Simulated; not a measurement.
# A thicker film of Li2S (110) from two thinner ones

In a field along its normal an insulating film takes a dipole p. Written as a length, p/(ε₀AE), it should grow by 1 − 1/ε for each ångström added.

Set-up. Plane waves with PAW datasets (the program's set soft_2), PBE; antifluorite films relaxed at a bulk in-plane lattice constant near the measured one, then held in weak fields of both signs with a dipole correction (A is the cell's area, E the outer field).

| run | distance between the outer atoms (Å) | p/(ε₀AE) (Å) |
| --- | --- | --- |
| 4 units | 5.917 | 6.678 |
| 6 units | 9.968 | 9.670 |
| 9 units | 16.018 | ? |

**Question.** What value belongs in the row marked “?”, and how far can the other rows tell?

Two rows fix a line: slope = (9.670 − 6.678) / (9.968 − 5.917) = 0.7386, intercept 2.3077. That slope means ε = 1/(1 − 0.7386) = 3.83. At 16.018 it gives 0.7386 × 16.018 + 2.3077 = 14.139 Å, beyond the rows fitted. Rounding of the rows alone allows about ±0.003 Å there; two rows can't show whether the line holds.

The run itself gives 14.152 Å: a miss of +0.013 Å, or 0.1 % of the value. The length is met to within 1 %, though ε is more sensitive than the length: the two thickest films give ε = 3.86.

Caveats: This is the electronic response alone. A unit is one step of the cut along the normal (a plane, a pair of planes or a cell), and the layers relax along it, away from their bulk spacing where the functional's lattice constant differs from the one held.

Wall times in the study that this comes from, which may hold more runs than are used here (Li2S), all on 4 threads of Arm Neoverse V1, shared host:

| run | level | atoms | k-mesh | cutoff | runs | wall time |
| --- | --- | --- | --- | --- | --- | --- |
| relaxation of atoms | PBE | 12 | 6×6×1 | 420 eV | 3 | 24 to 61 s each |
| SCF | PBE | 12 | 6×6×1 | 420 eV | 2 | 12 s each |
| relaxation of atoms | PBE | 18 | 6×6×1 | 420 eV | 1 | 1.8 min |
| SCF | PBE | 18 | 6×6×1 | 420 eV | 2 | 22 s each |
| relaxation of atoms and DOS | PBE | 27 | 6×6×1 | 420 eV | 1 | 3.8 min |
| SCF | PBE | 27 | 6×6×1 | 420 eV | 2 | 48 to 51 s each |
| relaxation of atoms | PBE | 27 | 6×6×1 | 420 eV | 2 | 97 s to 1.7 min each |
| SCF and bands | PBE | 3 | 8×8×8 | 420 eV | 1 | 0.76 s |
| align-bands (post-processing) | PBE | 27 | – | – | 2 | 0.06 to 0.08 s each |
| SCF | HSE06 | 3 | 6×6×6 | 420 eV | 1 | 4.3 s |
